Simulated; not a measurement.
# Y on Pt(110): change of the work function, part 2 of 3

How does Y on the longbridge site change the work function of Pt(110) as the layer fills?

Plane-wave DFT, PBE, built-in PAW (the session's first sound run).

So far, work function, upper face (eV): step 2 (the clean slab) 5.32; step 3 (21 atoms, coverage 0.25 ML, cell 2x2) 3.06.

**4. Adsorbate added, k-mesh 4×6×1, coverage 0.5 ML**

System of this step: YPt10 (Y/Pt(110)). The cell holds 22 atoms: 20 Pt and 2 Y. Its edges and angles: a = 7.840 Å, b = 5.544 Å, c = 26.372 Å, α = 90.0°, β = 90.0°, γ = 90.0°. Vacuum lies along c.

Another coverage, to see how the dipoles act on each other as their distance changes.

input.yaml reads:

```yaml
crystal:
  lattice:
    - [7.84, 0.0, 0.0]
    - [0.0, 5.5437171646, 0.0]
    - [0.0, 0.0, 26.3719773559]
  atoms:
    - { symbol: Pt, position: [0.0, 0.0, 0.3412713381] }
    - { symbol: Pt, position: [0.25, 0.25, 0.393824443] }
    - { symbol: Pt, position: [0.0, 0.0, 0.4478150589] }
    - { symbol: Pt, position: [0.25, 0.25, 0.5057406552] }
    - { symbol: Pt, position: [0.0, 0.0, 0.5523164039] }
    - { symbol: Pt, position: [0.0, 0.5, 0.3412713381] }
    - { symbol: Pt, position: [0.25, 0.75, 0.393824443] }
    - { symbol: Pt, position: [0.0, 0.5, 0.4478150589] }
    - { symbol: Pt, position: [0.25, 0.75, 0.5057406552] }
    - { symbol: Pt, position: [0.0, 0.5, 0.5523164039] }
    - { symbol: Pt, position: [0.5, 0.0, 0.3412713381] }
    - { symbol: Pt, position: [0.75, 0.25, 0.393824443] }
    - { symbol: Pt, position: [0.5, 0.0, 0.4478150589] }
    - { symbol: Pt, position: [0.75, 0.25, 0.5057406552] }
    - { symbol: Pt, position: [0.5, 0.0, 0.5523164039] }
    - { symbol: Pt, position: [0.5, 0.5, 0.3412713381] }
    - { symbol: Pt, position: [0.75, 0.75, 0.393824443] }
    - { symbol: Pt, position: [0.5, 0.5, 0.4478150589] }
    - { symbol: Pt, position: [0.75, 0.75, 0.5057406552] }
    - { symbol: Pt, position: [0.5, 0.5, 0.5523164039] }
    - { symbol: "Y", position: [0.25, 0.0, 0.6587286619] }
    - { symbol: "Y", position: [0.75, 0.5, 0.6587286619] }
kpoints:
  mp_grid: { grid: [4, 6, 1] }
hamiltonian:
  xc: pbe
scf:
  occupations: { method: fermi_dirac, width: 0.1 }
  convergence: { dr2_threshold: 1.0e-08 }
efield:
  axis: 3
  dipole_correction: true
  ramp_position: 0.97
  ramp_width: 0.06
relax:
  f_tol: 0.02
  max_steps: 60
  constraints: [{ sites: [0, 1, 5, 6, 10, 11, 15, 16] }]
output:
  bader: true
  dos: { projected: true, e_range: [-8, 4] }
  write_potential: true
  write_density: true
  volumetric_format: npy
```

Run with:

```bash
dft run input.yaml --threads 8 --pin off --max-ram 12288MiB --backend cpu --events-out ev --progress --plain --runs-dir out
```

Run time: 13 min. Hardware: 8 threads of Arm Neoverse V1, shared host; peak memory 10 GiB.

Relaxation path:

| step | energy less that of the first step (eV) | largest force component (eV/Å) |
| --- | --- | --- |
| 1 | 0.0000 | 2.7257 |
| 2 | -1.7006 | 3.1383 |
| 3 | -3.2778 | 3.1714 |
| 4 | -4.6919 | 2.5951 |
| 5 | -5.5771 | 1.1615 |
| 6 | -6.0559 | 0.7781 |
| 7 | -6.4930 | 0.5810 |
| 8 | -6.9423 | 0.4150 |
| 9 | -7.1911 | 0.2901 |
| 10 | -7.2234 | 0.0795 |
| 11 | -7.2256 | 0.0160 |

The run keeps the 8 symmetry operations that it works with, so distortions that break them were not tested.

The atoms that moved most (Å):

| atom | dx | dy | dz | length |
| --- | --- | --- | --- | --- |
| Y21 | 0.000 | 0.000 | -1.460 | 1.460 |
| Y22 | 0.000 | 0.000 | -1.460 | 1.460 |
| Pt5 | -0.531 | 0.000 | 0.461 | 0.704 |
| Pt10 | 0.531 | 0.000 | 0.461 | 0.704 |
| Pt20 | -0.531 | 0.000 | 0.461 | 0.704 |
| Pt15 | 0.531 | 0.000 | 0.461 | 0.704 |
| Pt9 | 0.000 | 0.051 | -0.065 | 0.082 |
| Pt14 | 0.000 | 0.051 | -0.065 | 0.082 |

The relaxed structure:

```
Pt Y
1.0
     7.84000    0.00000    0.00000
     0.00000    5.54372    0.00000
     0.00000    0.00000   26.37198
Pt Y
20 2
Direct
  0.00000 0.00000 0.34127
  0.25000 0.25000 0.39382
  0.99908 0.00000 0.44971
  0.25000 0.24076 0.50329
  0.93221 0.00000 0.56981
  0.00000 0.50000 0.34127
  0.25000 0.75000 0.39382
  0.00092 0.50000 0.44971
  0.25000 0.75924 0.50329
  0.06779 0.50000 0.56981
  0.50000 0.00000 0.34127
  0.75000 0.25000 0.39382
  0.50092 0.00000 0.44971
  0.75000 0.25924 0.50329
  0.56779 0.00000 0.56981
  0.50000 0.50000 0.34127
  0.75000 0.75000 0.39382
  0.49908 0.50000 0.44971
  0.75000 0.74076 0.50329
  0.43221 0.50000 0.56981
  0.25000 0.00000 0.60335
  0.75000 0.50000 0.60335
```

This step gave:

| Item | Value |
| --- | --- |
| energy at zero smearing | -258154.1539 eV |
| work function, upper face | 2.804 eV |
| work function, lower face | 5.404 eV |
| dipole along the normal | 0.6245 e·Å |
| step between the vacuum levels | -2.600 eV |

The density of states has structure finer than the step of the table below, so its rows give means over 0.25 eV, whole bins alone (the curve runs from -8 to 1.98 eV). Peaks (eV: height): -2.560: 64.1, -2.320: 50.0, -1.740: 53.6, -1.200: 54.2, -0.720: 54.6, -0.570: 50.1, -0.360: 54.0.

Table of density of states by energy, zero at the Fermi level; means over each step:

| energy (eV) | density of states (states/eV a cell) |
| --- | --- |
| -7.75 | 1.71 |
| -7.50 | 1.94 |
| -7.25 | 2.92 |
| -7.00 | 3.55 |
| -6.75 | 6.81 |
| -6.50 | 7.70 |
| -6.25 | 8.50 |
| -6.00 | 20.2 |
| -5.75 | 14.8 |
| -5.50 | 23.3 |
| -5.25 | 26.7 |
| -5.00 | 27.9 |
| -4.75 | 26.2 |
| -4.50 | 20.8 |
| -4.25 | 25.7 |
| -4.00 | 43.4 |
| -3.75 | 32.4 |
| -3.50 | 35.7 |
| -3.25 | 32.1 |
| -3.00 | 35.9 |
| -2.75 | 35.1 |
| -2.50 | 36.7 |
| -2.25 | 34.9 |
| -2.00 | 35.6 |
| -1.75 | 41.7 |
| -1.50 | 33.9 |
| -1.25 | 39.0 |
| -1.00 | 30.7 |
| -0.75 | 38.3 |
| -0.50 | 41.4 |
| -0.25 | 36.8 |
| 0.00 | 30.4 |
| 0.25 | 21.3 |
| 0.50 | 10.3 |
| 0.75 | 9.01 |
| 1.00 | 9.68 |
| 1.25 | 8.34 |
| 1.50 | 10.3 |
| 1.75 | 12.7 |

Projected DOS per atom over height of the atomic layer and energy from the Fermi level. Layers: Pt4 Pt4 Pt4 Pt4 Pt4 Y2 from below.

Ten even steps from '_' (0.01 states/eV) to '@' (3.32 states/eV), each cell a mean:
```
______..__**
__________--
....______::
::..::......
**++==--::..
@@++++==++..
++----++++..
++----==##..
**======%%::
++====--##..
++==++--**..
========++..
==++==++++__
==++==++==__
::==--==::__
::====**--__
::==++--..__
__--==::____
__......____
______..____
____________
____________
```
Columns: height of the atomic layer (Å) from 9 to 15.9 (not evenly spaced); rows upwards: energy from the Fermi level (eV) from -7.96 to 1.95.

The relaxation took 11 steps and lowered the energy by 7.2 eV; the largest force on the free atoms ends at 0.016 eV/Å.

The covered face has 2.80 eV, -2.52 eV against the clean one; the bare back face has moved by +0.11 eV, a measure of how thin the slab is.

**5. The covered slab, k-mesh 8×11×1, coverage 1 ML**

System of this step: YPt5 (Y/Pt(110)). The cell holds 6 atoms: 5 Pt and 1 Y. Cell: a = 3.920 Å, b = 2.772 Å, c = 26.372 Å, α = 90.0°, β = 90.0°, γ = 90.0°. Vacuum lies along c.

input.yaml, the sections that differ from step 4:

```yaml
crystal:
  lattice:
    - [3.92, 0.0, 0.0]
    - [0.0, 2.7718585823, 0.0]
    - [0.0, 0.0, 26.3719773559]
  atoms:
    - { symbol: Pt, position: [0.0, 0.0, 0.3412713381] }
    - { symbol: Pt, position: [0.5, 0.5, 0.393824443] }
    - { symbol: Pt, position: [0.0, 0.0, 0.4478150589] }
    - { symbol: Pt, position: [0.5, 0.5, 0.5057406552] }
    - { symbol: Pt, position: [0.0, 0.0, 0.5523164039] }
    - { symbol: "Y", position: [0.5, 0.0, 0.6587286619] }
kpoints:
  mp_grid: { grid: [8, 11, 1] }
relax:
  f_tol: 0.02
  max_steps: 60
  constraints: [{ sites: [0, 1] }]
output:
  bader: true
  write_potential: true
  write_density: true
  volumetric_format: npy
# hamiltonian, scf, efield: as in step 4
```

The job ended after 64 s (8 threads; peak memory 1.2 GiB; 8.3 min of CPU time).

Relaxation path:

| step | energy less that of the first step (eV) | largest force component (eV/Å) |
| --- | --- | --- |
| 1 | 0.0000 | 1.6594 |
| 2 | -0.5150 | 1.5880 |
| 3 | -0.9282 | 1.3832 |
| 4 | -1.1677 | 0.5404 |
| 5 | -1.2428 | 0.2124 |
| 6 | -1.2487 | 0.0214 |
| 7 | -1.2487 | 0.0075 |

The run keeps the 4 symmetry operations that it works with, so distortions that break them were not tested.

The atoms that moved most (Å):

| atom | dx | dy | dz | length |
| --- | --- | --- | --- | --- |
| Y6 | 0.000 | 0.000 | -0.849 | 0.849 |
| Pt5 | 0.000 | 0.000 | 0.156 | 0.156 |
| Pt3 | 0.000 | 0.000 | 0.029 | 0.029 |
| Pt4 | 0.000 | 0.000 | -0.021 | 0.021 |

The relaxed structure:

```xyz
6
Lattice="3.9200 0.0000 0.0000 0.0000 2.7719 0.0000 0.0000 0.0000 26.3720" Properties=species:S:1:pos:R:3
Pt    0.0000    0.0000    9.0000
Pt    1.9600    1.3859   10.3859
Pt    0.0000    0.0000   11.8388
Pt    1.9600    1.3859   13.3161
Pt    0.0000    0.0000   14.7217
Y     1.9600    0.0000   16.5231
```

Running mean over 1.386 Å of the planar mean; the ramp of the sawtooth is left out. Table of electron's electrostatic potential energy less the Fermi level by z:

| z (Å) | electron's electrostatic potential energy less the Fermi level (eV) |
| --- | --- |
| 3.5 | 5.36 |
| 4.0 | 5.36 |
| 4.5 | 5.36 |
| 5.0 | 5.36 |
| 5.5 | 5.36 |
| 6.0 | 5.34 |
| 6.5 | 5.29 |
| 7.0 | 5.06 |
| 7.5 | 4.08 |
| 8.0 | 0.319 |
| 8.5 | -5.78 |
| 9.0 | -10.2 |
| 9.5 | -11.5 |
| 10.0 | -11.7 |
| 10.5 | -11.6 |
| 11.0 | -11.3 |
| 11.5 | -11.4 |
| 12.0 | -11.3 |
| 12.5 | -11.0 |
| 13.0 | -11.3 |
| 13.5 | -11.8 |
| 14.0 | -11.9 |
| 14.5 | -11.8 |
| 15.0 | -10.3 |
| 15.5 | -8.49 |
| 16.0 | -9.18 |
| 16.5 | -10.9 |
| 17.0 | -8.69 |
| 17.5 | -3.68 |
| 18.0 | 0.361 |
| 18.5 | 2.14 |
| 19.0 | 2.90 |
| 19.5 | 3.22 |
| 20.0 | 3.35 |
| 20.5 | 3.40 |
| 21.0 | 3.42 |
| 21.5 | 3.43 |
| 22.0 | 3.43 |
| 22.5 | 3.43 |
| 23.0 | 3.43 |

The relaxation took 7 steps and lowered the energy by 1.2 eV; the largest force on the free atoms ends at 0.0075 eV/Å.

The covered face has 3.43 eV, -1.89 eV against the clean one; the bare back face has moved by +0.07 eV, a measure of how thin the slab is.

**6. Work function against coverage**

This step: plane-wave DFT, PBE, built-in PAW; work function against coverage.

The runs are now put side by side.

This step gave:

```yaml
work_function_of_the_clean_face: 5.323 eV
largest_change_of_the_work_function: -2.519 eV
```

Work function of the covered face against coverage:

| coverage (adsorbates/nm²) | work function of the covered face (eV) |
| --- | --- |
| 0.00 | 5.32 |
| 2.30 | 3.06 |
| 4.60 | 2.80 |
| 9.20 | 3.43 |

The dipole per adsorbate comes from the change of the cell's dipole. Coverage, by row:

| coverage (1/nm²) | coverage (ML) | work function (eV) | change (eV) | dipole per adsorbate, positive end outwards (debye) | mean height of the added atoms over the highest substrate atom (Å) |
| --- | --- | --- | --- | --- | --- |
| 2.301 | 0.25 | 3.061 | -2.262 | 2.735 | 1.34 |
| 4.602 | 0.5 | 2.804 | -2.519 | 1.517 | 0.8846 |
| 9.203 | 1 | 3.435 | -1.888 | 0.565 | 1.801 |

**7. The slab at 0.25 ML, atoms frozen**

This step: plane-wave DFT, PBE, built-in PAW.

System of this step: YPt20 (Y/Pt(110)). The cell holds 21 atoms: 20 Pt and 1 Y. Cell: a = 7.840 Å, b = 5.544 Å, c = 26.372 Å, α = 90.0°, β = 90.0°, γ = 90.0°. Vacuum lies along c.

To see where the charge goes, the covered slab, the bare substrate and the adsorbate layer are each run at the same frozen positions and on the same grid.

input.yaml reads:

```yaml
crystal:
  lattice:
    - [7.84, 0.0, 0.0]
    - [0.0, 5.5437171646, 0.0]
    - [0.0, 0.0, 26.3719773559]
  atoms:
    - { symbol: Pt, position: [0.0, 0.0, 0.3412713381] }
    - { symbol: Pt, position: [0.25, 0.25, 0.393824443] }
    - { symbol: Pt, position: [0.0040739387, 0.0, 0.4487017767] }
    - { symbol: Pt, position: [0.25, 0.2475627494, 0.5093775351] }
    - { symbol: Pt, position: [-0.0303024908, 0.0, 0.5565832897] }
    - { symbol: Pt, position: [0.0, 0.5, 0.3412713381] }
    - { symbol: Pt, position: [0.25, 0.75, 0.393824443] }
    - { symbol: Pt, position: [0.0065750839, 0.5, 0.4486659582] }
    - { symbol: Pt, position: [0.25, 0.7524372506, 0.5093775351] }
    - { symbol: Pt, position: [-0.0005333372, 0.5, 0.5569927668] }
    - { symbol: Pt, position: [0.5, 0.0, 0.3412713381] }
    - { symbol: Pt, position: [0.75, 0.25, 0.393824443] }
    - { symbol: Pt, position: [0.4959260613, 0.0, 0.4487017767] }
    - { symbol: Pt, position: [0.75, 0.2596788143, 0.5023507326] }
    - { symbol: Pt, position: [0.5303024908, 0.0, 0.5565832897] }
    - { symbol: Pt, position: [0.5, 0.5, 0.3412713381] }
    - { symbol: Pt, position: [0.75, 0.75, 0.393824443] }
    - { symbol: Pt, position: [0.4934249161, 0.5, 0.4486659582] }
    - { symbol: Pt, position: [0.75, 0.7403211857, 0.5023507326] }
    - { symbol: Pt, position: [0.5005333372, 0.5, 0.5569927668] }
    - { symbol: "Y", position: [0.25, 0.0, 0.6078047034] }
kpoints:
  mp_grid: { grid: [4, 6, 1] }
hamiltonian:
  xc: pbe
scf:
  occupations: { method: fermi_dirac, width: 0.1 }
  convergence: { dr2_threshold: 1.0e-08 }
efield:
  axis: 3
  dipole_correction: true
  ramp_position: 0.97
  ramp_width: 0.06
output:
  write_potential: true
  write_density: true
  volumetric_format: npy
```

Elapsed: 94 s, on 8 threads; peak memory 9.2 GiB.

This step gave:

```yaml
energy_at_zero_smearing: -254301.6595 eV
work_function_upper_face: 3.061 eV
work_function_lower_face: 5.402 eV
dipole_along_the_normal: 0.5622 e·Å
step_between_the_vacuum_levels: -2.341 eV
```

The work function of the upper face is 3.06 eV.

**8. The substrate of the 0.25 ML cell alone**

System of this step: Y/Pt(110), substrate alone, atoms held. The cell holds 20 atoms: 20 Pt. Its edges and angles: a = 7.840 Å, b = 5.544 Å, c = 26.372 Å, α = 90.0°, β = 90.0°, γ = 90.0°. Vacuum lies along c.

The second part, atoms unmoved.

input.yaml: that of step 7 with these lines changed.

```diff
@@ -26,3 +26,2 @@
     - { symbol: Pt, position: [0.5005333372, 0.5, 0.5569927668] }
-    - { symbol: "Y", position: [0.25, 0.0, 0.6078047034] }
 kpoints:
```

It took 85 s on 8 threads; peak memory 8.8 GiB; 11 min of CPU time.

Numbers from this step:

```
energy at zero smearing        : -250449.5899 eV
work function, upper face      : 5.394 eV
work function, lower face      : 5.351 eV
dipole along the normal        : -0.01028 e·Å
step between the vacuum levels : 0.04280 eV
```

The work function of the upper face is 5.39 eV.

**9. The adsorbate layer of the 0.25 ML cell alone**

System of this step: Y/Pt(110), adsorbate layer alone, atoms held. The cell holds 1 atom: 1 Y. Its edges and angles: a = 7.840 Å, b = 5.544 Å, c = 26.372 Å, α = 90.0°, β = 90.0°, γ = 90.0°. Vacuum lies along c.

The third part; a free layer of atoms may carry a moment, so spin is on.

input.yaml, the sections that differ from step 8:

```yaml
crystal:
  lattice:
    - [7.84, 0.0, 0.0]
    - [0.0, 5.5437171646, 0.0]
    - [0.0, 0.0, 26.3719773559]
  atoms:
    - { symbol: "Y", position: [0.25, 0.0, 0.6078047034], spin: 1.0 }
magnetization:
  spin_polarized: true
# kpoints, hamiltonian, scf, efield, output: as in step 8
```

Run time: 60 s. Hardware: 8 threads; peak memory 1.9 GiB; 7.5 min of CPU time.

Numbers from this step:

- energy at zero smearing: -3844.5736 eV
- total moment: 0.9098 μB
- site moments: 0.8280 μB
- work function, upper face: 2.949 eV
- dipole along the normal: -8.42e-6 e·Å

Site moment by atom:

| atom | site moment (μB) |
| --- | --- |
| Y1 | 0.828 |

The free layer carries a moment of 0.9 μB a cell.

**10. Density difference at 0.25 ML**

This step: plane-wave DFT, PBE, built-in PAW; density difference on adsorption.

The densities of the parts are taken from that of the whole and averaged over planes; the first moment of what is left gives the step in the potential.

Numbers from this step:

* largest charge moved: 0.008549 e/Å²
* potential step from the moved charge: -2.383 eV

The electron density difference oscillates, so the rows of the table below give means over windows of 1 Å about each position, cut where the curve ends. Its maxima inside the range that stand out by 2 % of the span (Å: e/Å³): 8.9: 3.8e-4, 9.8: 2.6e-4, 11.3: 7.0e-4, 12.9: 0.00120, 14.7: 0.00525, 15.5: 0.0116, 16.4: 0.00530. Its minima: 8.6: -8.8e-4, 9.4: -6.7e-4, 10.5: -2.1e-4, 12.2: -0.00123, 13.9: -0.00534, 15.1: 0.00175, 16.1: 0.00197, 17.3: -0.00668.

Planar mean, whole system less its parts. The electron density difference by z; means over each step:

z (Å), electron density difference (e/Å³) and a bar from the least value:
```
        5     0.0000 ############
        6     0.0000 ############
        7     0.0001 ############
        8     0.0001 ############
        9    -0.0003 ###########
       10     0.0000 ############
       11     0.0002 ############
       12    -0.0004 ###########
       13     0.0002 ############
       14    -0.0030 ###
       15     0.0048 ##########################
       16     0.0060 ##############################
       17    -0.0028 ####
       18    -0.0040 
       19    -0.0008 #########
       20    -0.0001 ############
       21     0.0000 ############
       22     0.0000 ############
       23     0.0000 ############
```

Planar mean, whole system less its parts. Electrons moved below z against z:

z (Å), electrons moved below z (e/Å²) and a bar from the least value:
```
        6    0.00000 #######
        7    0.00003 #######
        8    0.00025 #######
        9    0.00007 #######
       10   -0.00002 ######
       11   -0.00009 ######
       12    0.00013 #######
       13    0.00010 #######
       14   -0.00213 
       15   -0.00095 ####
       16    0.00610 #########################
       17    0.00764 ##############################
       18    0.00203 #############
       19    0.00031 #######
       20    0.00004 #######
       21    0.00001 #######
       22    0.00000 #######
```

(Part 2 of 3 ends here.)

[Logs are printed without paths, hosts, clocks, repeated set-up lines and the standing remarks that a program may print on its own settings, such as how far it seeks lower states.]

[Hosts, paths, dates, database ids (printed as entryN), source tags and the programs' standing remarks are cut or masked in the printed files.]

[Maps of the electrostatic potential energy from the program leave out the sawtooth potential of an applied field or a dipole correction, so their vacuum need not be flat; planar profiles and work functions include it.]
